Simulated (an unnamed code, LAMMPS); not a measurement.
# Molecular dynamics of glassy 68GeO2-32ZnO (mol %) (91 atoms), part 2 of 3

Aim: follow glassy 68GeO2-32ZnO (mol %) (91 atoms) for a short time with forces from DFT, then look at structure and electrons in the last frame.

unnamed code; Kohn-Sham DFT, PBE, PAW (set soft_2), plane waves.

The cell: 23 Ge, 11 Zn and 57 O. The quench rate of 50 K/ps far exceeds what a furnace or splat quench reaches. The starting topology of bonds comes from the classical model. The Brillouin zone is sampled at Γ only, in a cell whose shortest periodic width is 11 Å.

So far. Step 3 (Dynamics started at 400 K): Over the second half of 131 fs the temperature averages 487 K with swings of 26 K r.m.s. The conserved energy stays within 0.064 meV/atom, peak to peak. From first frame to last Zn has the largest mean square displacement, 0.14 Å² at the end; the farthest move is 0.72 Å. The mean temperature of 487 K lies well off the 400 K of the input, so the thermostat hasn't yet brought the run to equilibrium.

### 4. Structure statistics late in the run

The g(r) is a mean over the second half; what follows it is taken at the last frame.

Density 4.31 g/cm³, 13.97 Å³ an atom.

Mean of 15 frames. g(r), total and by pair (bins of 0.2 Å):

```csv
r (Å),total,O-O,O-Ge,O-Zn,Ge-Ge,Ge-Zn,Zn-Zn
1.60,0.33,0.00,1.04,0.00,0.00,0.00,0.00
1.80,3.25,0.00,9.39,1.80,0.00,0.00,0.00
2.00,0.99,0.00,0.78,4.90,0.00,0.00,0.00
2.20,0.31,0.01,0.10,1.83,0.00,0.00,0.00
2.40,0.16,0.19,0.05,0.45,0.00,0.00,0.00
2.60,0.41,0.96,0.05,0.03,0.00,0.00,0.75
2.80,1.19,2.73,0.09,0.16,0.06,0.43,2.19
3.00,1.39,2.67,0.21,0.71,0.64,1.60,2.19
3.20,1.10,1.40,0.43,0.52,2.57,2.48,1.11
3.40,1.06,0.91,0.67,0.58,2.94,2.98,2.18
3.60,0.90,0.82,0.86,1.05,0.64,1.32,1.95
3.80,0.94,0.63,1.37,1.27,0.23,0.63,1.04
4.00,1.04,0.64,1.60,1.09,0.68,1.01,0.73
4.20,1.05,0.62,1.52,1.40,1.14,0.55,0.35
4.40,1.19,0.63,1.65,1.87,1.14,0.86,0.26
4.60,1.12,0.85,1.50,1.21,0.91,1.16,0.36
4.80,0.99,0.97,0.91,1.20,1.08,1.01,0.42
5.00,0.91,1.07,0.71,0.82,1.34,0.67,0.62
5.20,0.94,1.29,0.66,0.62,0.90,0.83,1.50
```

Bonds by pair of elements; cutoffs follow the first minimum of g(r), held within bounds set by covalent radii, and pairs that aren't listed don't count as bonded:

```csv
pair A-B,cutoff (Å),bonds,mean length (Å),spread (Å),shortest (Å),B about A,A about B
O-Ge,2.27,94,1.80,0.069,1.68,1.65,4.09
O-Zn,2.5,45,2.04,0.151,1.75,0.789,4.09
```

How many atoms have how many bonded neighbours:

```csv
element,mean,2,3,4,5
Ge,4.09,0,0,21,2
O,2.44,34,21,2,0
Zn,4.09,0,1,8,2
```

Bond angles, per cent of each kind in bins of 5°:

```csv
angle (°),O-Ge-O,O-Zn-O,Ge-O-Zn,Ge-O-Ge,Zn-O-Zn
65–70,0.0,1.4,0.0,0.0,0.0
70–75,0.7,1.4,0.0,0.0,0.0
75–80,1.4,7.0,0.0,0.0,5.3
80–85,2.1,5.6,0.0,0.0,10.5
85–90,0.7,8.5,5.8,0.0,15.8
90–95,5.5,11.3,1.9,0.0,5.3
95–100,8.9,7.0,3.9,0.0,5.3
100–105,19.2,9.9,1.9,0.0,10.5
105–110,19.9,9.9,15.4,5.3,5.3
110–115,14.4,1.4,11.5,2.6,5.3
115–120,14.4,5.6,17.3,13.2,5.3
120–125,6.2,5.6,11.5,0.0,15.8
125–130,1.4,7.0,9.6,15.8,5.3
130–135,2.7,5.6,9.6,28.9,10.5
135–140,0.7,2.8,3.9,7.9,0.0
140–145,0.7,1.4,3.9,7.9,0.0
145–150,0.0,4.2,0.0,5.3,0.0
150–155,0.0,0.0,0.0,7.9,0.0
155–160,0.7,1.4,1.9,2.6,0.0
160–165,0.0,1.4,1.9,2.6,0.0
165–170,0.0,0.0,0.0,0.0,0.0
170–175,0.7,1.4,0.0,0.0,0.0
```

Bond angles (no mean is given where the spread exceeds 20°):

```csv
angle,count,mean (°),spread (°)
O-Ge-O,146,109,13.1
O-Zn-O,71,-,-
Ge-O-Zn,52,119,15.5
Ge-O-Ge,38,133,12.9
Zn-O-Zn,19,105,18
```

Oxygen atoms by the number of network formers (Si, P, Ge, B, Al, As, Ga) bound to them:

```csv
network formers bound to O,O atoms,per cent
0,0,0
1,21,36.8
2,35,61.4
3,1,1.8
```

Network units: each former by its oxygen neighbours and how many of them bridge to another former:

```csv
former,O neighbours,bridging O,atoms
Ge,4,1,1
Ge,4,2,2
Ge,4,3,12
Ge,4,4,6
Ge,5,4,2
```

Bond length by coordination (bonds to H left out):

```csv
element,coordination,atoms,mean bond length (Å)
Ge,4,21,1.79
Ge,5,2,1.88
O,2,34,1.8
O,3,21,1.94
O,4,2,2.07
Zn,3,1,1.99
Zn,4,8,2.02
Zn,5,2,2.13
```

Rings of the network by King's shortest-path rule, up to 12 atoms, one path for each pair of neighbours; H, halogens, alkali and alkaline-earth atoms are left out, and the last column divides by all other atoms, bonded or not:

```csv
ring size (atoms),rings,per network atom
4,9,0.099
6,10,0.11
8,35,0.385
10,32,0.352
12,26,0.286
```

First main peaks of g(r), for some of the pairs, lie near 2.9 Å (O-O), 1.8 Å (O-Ge), 2.0 Å (O-Zn), 3.3 Å (Ge-Ge) and 3.4 Å (Ge-Zn). Counting bonds as in the table, 91 % of Ge atoms have 4, 60 % of O atoms have 2 and 73 % of Zn atoms have 4 bonded neighbours. The O-Ge-O angle averages 109° with a spread of 13°. Counting bonds to Ge alone, not to Zn, 61 % of the oxygens join two of these atoms and 37 % one; 2 % join three. The commonest Ge unit has 4 oxygens, 3 of them shared with other formers (12 of 23 atoms). Rings of 8 atoms are the most common (31 % of those counted); sizes run from 4 to 12, where the search stops.

### 5. Single point at the last frame

The last frame is solved again with fuller output, to read the electronic structure of a thermally displaced geometry.

Contents of input.yaml:

```yaml
crystal:
  lattice:
    - [10.83187, 0.0, 0.0]
    - [0.0, 10.83187, 0.0]
    - [0.0, 0.0, 10.83187]
  atoms:
    - { symbol: Ge, position: [0.42123, 0.65103, 0.75312] }
    - { symbol: Ge, position: [0.9626, 0.11654, 0.61378] }
    - { symbol: Ge, position: [0.32323, 0.65898, 0.33913] }
    - { symbol: Ge, position: [0.99072, 0.77954, 0.59544] }
    - { symbol: Ge, position: [0.63111, 0.47173, 0.13772] }
    - { symbol: Ge, position: [0.80531, 0.10354, 0.17433] }
    - { symbol: Ge, position: [0.12278, 0.24836, 0.0005] }
    - { symbol: Ge, position: [0.26607, 0.90713, 0.66608] }
    - { symbol: Ge, position: [0.74852, 0.58997, 0.36887] }
    - { symbol: Ge, position: [0.23456, 0.13031, 0.27008] }
    - { symbol: Ge, position: [0.82127, 0.37466, 0.5797] }
    - { symbol: Ge, position: [0.146, 0.50981, 0.97597] }
    - { symbol: Ge, position: [0.9192, 0.01975, 0.89921] }
    - { symbol: Ge, position: [0.74105, 0.71143, 0.78915] }
    - { symbol: Ge, position: [0.09819, 0.82654, 0.0429] }
    - { symbol: Ge, position: [0.99165, 0.93865, 0.35486] }
    - { symbol: Ge, position: [0.06503, 0.48795, 0.67504] }
    - { symbol: Ge, position: [0.5963, 0.19643, 0.83536] }
    - { symbol: Ge, position: [0.46202, 0.08715, 0.58657] }
    - { symbol: Ge, position: [0.45068, 0.70158, 0.04406] }
    - { symbol: Ge, position: [0.01308, 0.66673, 0.28747] }
    - { symbol: Ge, position: [0.53318, 0.05577, 0.2935] }
    - { symbol: Ge, position: [0.5535, 0.81927, 0.432] }
    - { symbol: Zn, position: [0.24428, 0.17126, 0.76257] }
    - { symbol: Zn, position: [0.39586, 0.36047, 0.9627] }
    - { symbol: Zn, position: [0.91135, 0.39678, 0.17262] }
    - { symbol: Zn, position: [0.15965, 0.46592, 0.38523] }
    - { symbol: Zn, position: [0.504, 0.39864, 0.65766] }
    - { symbol: Zn, position: [0.24012, 0.26791, 0.52312] }
    - { symbol: Zn, position: [0.62882, 0.94458, 0.9612] }
    - { symbol: Zn, position: [0.76647, 0.41411, 0.878] }
    - { symbol: Zn, position: [0.34641, 0.97665, 0.96239] }
    - { symbol: Zn, position: [0.72304, 0.93849, 0.67583] }
    - { symbol: Zn, position: [0.38524, 0.39318, 0.24435] }
    - { symbol: O, position: [0.11882, 0.15461, 0.63362] }
    - { symbol: O, position: [0.30502, 0.99597, 0.79142] }
    - { symbol: O, position: [0.50401, 0.32972, 0.82509] }
    - { symbol: O, position: [0.64858, 0.4716, 0.30544] }
    - { symbol: O, position: [0.56632, 0.92126, 0.56131] }
    - { symbol: O, position: [0.98173, 0.87444, 0.9296] }
    - { symbol: O, position: [0.51988, 0.0904, 0.94013] }
    - { symbol: O, position: [0.89617, 0.22367, 0.23436] }
    - { symbol: O, position: [0.50363, 0.36482, 0.12033] }
    - { symbol: O, position: [0.31457, 0.7505, 0.68772] }
    - { symbol: O, position: [0.76859, 0.4334, 0.07007] }
    - { symbol: O, position: [0.56947, 0.9002, 0.29184] }
    - { symbol: O, position: [0.33403, 0.68482, 0.16998] }
    - { symbol: O, position: [0.48038, 0.85715, 0.03867] }
    - { symbol: O, position: [0.37122, 0.05521, 0.22399] }
    - { symbol: O, position: [0.99502, 0.78499, 0.42019] }
    - { symbol: O, position: [0.27434, 0.274, 0.34313] }
    - { symbol: O, position: [0.67498, 0.39251, 0.64655] }
    - { symbol: O, position: [0.03031, 0.50235, 0.26321] }
    - { symbol: O, position: [0.83936, 0.66036, 0.25435] }
    - { symbol: O, position: [0.82194, 0.77889, 0.65115] }
    - { symbol: O, position: [0.16779, 0.67255, 0.38239] }
    - { symbol: O, position: [0.3966, 0.51935, 0.66304] }
    - { symbol: O, position: [0.74266, 0.23732, 0.86557] }
    - { symbol: O, position: [0.38258, 0.62926, 0.91097] }
    - { symbol: O, position: [0.9377, 0.98221, 0.51776] }
    - { symbol: O, position: [0.11745, 0.05499, 0.36337] }
    - { symbol: O, position: [0.2705, 0.46395, 0.07139] }
    - { symbol: O, position: [0.60436, 0.63312, 0.08527] }
    - { symbol: O, position: [0.67643, 0.7071, 0.47093] }
    - { symbol: O, position: [0.40245, 0.7743, 0.41788] }
    - { symbol: O, position: [0.8674, 0.97501, 0.2583] }
    - { symbol: O, position: [0.64735, 0.13459, 0.20683] }
    - { symbol: O, position: [0.33962, 0.50209, 0.37271] }
    - { symbol: O, position: [0.85543, 0.50691, 0.47768] }
    - { symbol: O, position: [0.04151, 0.39012, 0.01952] }
    - { symbol: O, position: [0.34414, 0.98056, 0.54905] }
    - { symbol: O, position: [0.26165, 0.24364, 0.92353] }
    - { symbol: O, position: [0.10126, 0.89661, 0.64535] }
    - { symbol: O, position: [0.1436, 0.18388, 0.14553] }
    - { symbol: O, position: [0.92998, 0.40439, 0.70608] }
    - { symbol: O, position: [0.04674, 0.64704, 0.65553] }
    - { symbol: O, position: [0.38357, 0.22737, 0.62752] }
    - { symbol: O, position: [0.87309, 0.22635, 0.53965] }
    [... 7 atom lines left out ...]
    - { symbol: O, position: [0.80315, 0.02945, 0.02744] }
    - { symbol: O, position: [0.04798, 0.12491, 0.92039] }
    - { symbol: O, position: [0.03705, 0.80326, 0.19258] }
    - { symbol: O, position: [0.5254, 0.12858, 0.44198] }
    - { symbol: O, position: [0.72631, 0.86865, 0.84606] }
    - { symbol: O, position: [0.58756, 0.0957, 0.70685] }
kpoints:
  mp_grid: { grid: [1, 1, 1] }
hamiltonian:
  xc: pbe
scf:
  occupations: { method: fixed }
output:
  forces: true
  stress: true
  populations: true
  dos:
    method: { smearing: { sigma: 0.08 } }
    de: 0.1
    projected: { site_lists: { Ge: [Ge], O: [O], Zn: [Zn] } }
  eigenvalues: true
  write_density: true
  write_potential: true
  volumetric_format: npy
```

Launch:

```bash
> dft run input.yaml --threads 4 --pin off --max-ram 8192MiB --backend cpu --events-out ev --progress --plain --runs-dir out
```

Numbers of over 12 decimals in the logs are rounded to 6 here.

What it wrote:

```text
[...]
Crystal: 91 atoms, lattice volume = 1270.897 Å³
Basis set: ecut = 420 eV, 24837 PW (Γ), exchange–correlation on 150×150×150 points (8 copies of the dense FFT grid, shifted against one another)
Bands: 489, of which v1, the nominal top of the filled ones, is band 398 counted from 1 (397 counted from 0)
Symmetry: 1 space group operations
[...]
k-points: 1
[...]
SCF iter   1: F=—  HF=-167622.610453 eV  |F-HF|=—  |Δ(HF+E_count)|=         —  Δρ=2.88e-3  dr2=1.07e-1  ethr=1.77e-3  ⟨swp⟩=5.0  Hψ=1620  notcnv=0  defer=88
[...]
SCF iter  10: F=-167622.612844 eV  HF=-167622.612844 eV  |F-HF|=1.34e-8  |Δ(HF+E_count)|=   7.66e-8  Δρ=1.33e-6  dr2=2.25e-8  ethr=1.26e-11  ⟨swp⟩=14.0  Hψ=3600  notcnv=0
SCF 1 converged in 10 iterations: F = -167622.612844 eV  dr2 = 2.25e-8
[...]
SCF converged after 10 iterations
Free energy (F): -167622.612844 eV
[...]
Internal energy: -167622.612844 eV  (E = F + TS)
E sigma→0 (E₀):  -167622.612844 eV
Fermi energy:    4.857128 eV
[...]
--- Forces (eV/Å), atoms counted from 1 ---
  atom   1  Ge     1.06720618    -1.11346965    -1.03234658
  atom   2  Ge     1.08499828    -0.84716485    -0.44579473
  atom   3  Ge     0.34892955     1.16912770    -2.56944481
  atom   4  Ge    -1.12608121     2.14513765     0.22831173
  atom   5  Ge    -1.01692560     1.18932245     0.35877721
  atom   6  Ge     1.22523492     1.04087149     1.66982646
  atom   7  Ge    -0.95482671    -1.71710897     1.14345710
  atom   8  Ge    -1.13331857    -2.71756738     0.27397849
  atom   9  Ge    -0.19284482    -0.22975480     1.93237357
  atom  10  Ge    -1.12968378    -0.21845754    -0.71222461
  atom  11  Ge    -0.67707678     1.52635908     0.82281210
  atom  12  Ge     0.99494019     2.29522668     0.33898800
  atom  13  Ge     0.54135063     1.10148527     1.82535252
  atom  14  Ge    -0.21871825    -1.13713472     0.06732267
[...]
atom  90  O      0.64422594    -0.64501310    -0.43702321
  atom  91  O     -0.27542800    -0.52417008    -1.92385478
  max |Σ_I F_I| component: 5.53e-5 eV/Å
--- Stress (GPa, compression-positive) ---
       -1.095711      -1.456619      -1.091696
       -1.456619       0.407487       0.098799
       -1.091696       0.098799       0.439194
  P = ⅓ Tr σ = -0.0830 GPa (-0.830 kbar)
--- Band table (eV) ---
[...]
--- Löwdin populations: 91 sites ---
  site symbol       q [e]
     0     Ge     12.4808
     1     Ge     12.4370
     2     Ge     12.4943
[...]
90      O      6.7927
  spilling = 0.005847 (of n_electrons = 796.000000)
```

Run time: 24 s. Hardware: 4 threads of AMD EPYC 7R43, shared host; peak memory 2 GiB.

Numbers from this run:

- free energy: -167622.6128 eV
- free energy per atom: -1842.0067 eV/atom
- SCF cycles: 10
- pressure: -0.08301 GPa
- r.m.s. force component: 0.8925 eV/Å
- longest force: 2.957 eV/Å
- Fermi energy: 4.857 eV
- gap (highest filled to lowest empty level): 1.232 eV
- spilling of the projection: 0.005847

Neighbours are counted within 2.27 Å (O-Ge), 2.50 Å (O-Zn), the cutoffs taken from the dynamics.

Length of the force by element and coordination:

```csv
element,coordination,atoms,mean length of the force (eV/Å),spread,least,most
Ge,all,23,2.11,0.628,0.596,2.96
Ge,4,21,2.15,0.542,1.16,2.96
Ge,5,2,1.73,1.14,0.596,2.87
O,all,57,1.18,0.471,0.406,2.39
O,2,34,1.17,0.495,0.406,2.39
O,3,21,1.23,0.434,0.464,2.01
O,4,2,0.860,0.234,0.625,1.09
Zn,all,11,0.969,0.547,0.325,2.03
Zn,3,1,0.618,0,0.618,0.618
Zn,4,8,0.966,0.552,0.325,2.03
Zn,5,2,1.15,0.577,0.577,1.73
```

Löwdin charges by element and coordination (they lack the spilled electrons, 0.051 e an atom on average):

```csv
element,coordination,atoms,mean charge (e),spread,least,most
Ge,all,23,1.51,0.0368,1.44,1.59
Ge,4,21,1.52,0.0367,1.44,1.59
Ge,5,2,1.48,0.01,1.47,1.49
O,all,57,-0.816,0.104,-1.01,-0.653
O,2,34,-0.761,0.066,-0.946,-0.684
O,3,21,-0.889,0.0985,-1.01,-0.653
O,4,2,-0.982,0.0036,-0.985,-0.978
Zn,all,11,1.48,0.014,1.46,1.52
Zn,3,1,1.46,0,1.46,1.46
Zn,4,8,1.48,0.0148,1.47,1.52
Zn,5,2,1.49,0.0013,1.49,1.49
```

States in the cell by windows of 1 eV, zero at the Fermi level; the larger projections on atomic orbitals stand beside the total:

```csv
from (eV),to (eV),total,O p,Zn d,Ge p,Ge s,O s
-18,-17,50.1,0.4,0.2,6.9,1.0,39.5
-17,-16,22.2,0.2,0.2,2.5,0.4,18.1
-16,-11,0.0,0.0,0.0,0.0,0.0,0.0
-11,-10,0.1,0.1,0.0,0.0,0.0,0.0
-10,-9,9.6,5.3,0.1,0.3,3.2,0.5
-9,-8,13.3,7.4,0.3,0.6,3.9,0.9
-8,-7,15.0,8.5,0.9,1.0,3.2,1.1
-7,-6,25.9,13.0,7.9,2.3,1.3,0.7
-6,-5,80.5,29.6,42.2,6.2,0.5,0.6
-5,-4,69.4,23.0,39.3,3.9,0.4,1.0
-4,-3,53.0,36.2,8.5,4.0,0.4,2.0
-3,-2,65.7,55.2,4.5,2.6,0.3,1.4
-2,-1,80.0,73.2,3.4,1.2,0.2,0.7
-1,0,39.1,35.5,2.0,0.5,0.1,0.3
0,1,0.5,0.4,0.1,0.0,0.0,0.0
1,2,2.0,0.4,0.0,0.0,0.8,0.4
2,3,4.6,1.4,0.0,0.4,1.7,0.6
3,4,11.8,3.5,0.0,1.3,4.0,1.4
4,5,21.7,5.7,0.1,3.3,5.9,2.3
```

The curve was stored every 0.10 eV, coarse against its broadening of 0.08 eV, so these counts are rough.

With fixed occupations the program's Fermi level is the highest filled level; weight inside the gap is the broadening of levels at its edges.

Between -26 and -18 eV lie 272 more states.

The levels nearest the highest filled one (over half full), pooled over k-points and spins:

```csv
level less the highest filled one (eV),occupation
-0.382,2
-0.244,2
-0.179,2
-0.163,2
-0.0882,2
0,2
1.23,0
2.88,0
2.95,0
3.07,0
3.35,0
3.39,0
```

Valence density in the ab plane at fractional z = 0.658, with atoms of Ge and Zn and O within 0.2 Å of it. It is the smooth field of the valence electrons, not physical close to the nuclei.

Values in e/Å³, 13 rows by 16 columns, each cell a mean:
```
 0  2  1  2  8  1  0  0  0  0  1 11  3  0  0  0
 1  4  2  2 14  1  0  0  0  0  0  2  1  0  0  0
 1  0  0  0  1  2  0  0  0  0  0  0  2  5  1  1
 1  1  0  0  2  3  0  0  0  0  0  0  1  2  0  0
 5  4  0  0  0  0  0  0  0  0  0  0  0  0  0  0
 1  1  0  0  0  1  3  1  0  0  0  0  0  0  0  0
 6 13  1  0  0  1  4  1  0  0  0  0  0  0  0  0
 1  1  0  0  0  0  0  6 15  1  4  3  0  0  2  2
 0  0  0  0  0  0  0  1  3  0  2  2  0  0  1  0
 0  0  0  0  0  1  3  0  0  0  0  0  0  0  0  0
 0  2  3  0  0  1  2  0  0  0  0  0  0  0  0  1
 1  2  2  0  0  0  0  1  1  2  1  0  0  0  1  3
 0  0  0  0  0  0  0  0  0  1  0  0  0  0  0  0
```
Columns run along a (10.8 Å), rows up along b (10.8 Å). Atoms in or near the plane, at fractional coordinates: Ge at (0.27, 0.91), Ge at (0.07, 0.49), Zn at (0.50, 0.40), Zn at (0.72, 0.94), O at (0.67, 0.39), O at (0.82, 0.78), O at (0.40, 0.52), O at (0.10, 0.90), O at (0.05, 0.65).

(Part 2 of 3 ends here.)

[Logs are printed without paths, hosts, clocks, repeated set-up lines and the standing remarks that a program may print on its own settings, such as how far it seeks lower states.]

[Hosts, paths, dates, database ids (printed as entryN), source tags and the programs' standing remarks are cut or masked in the printed files.]
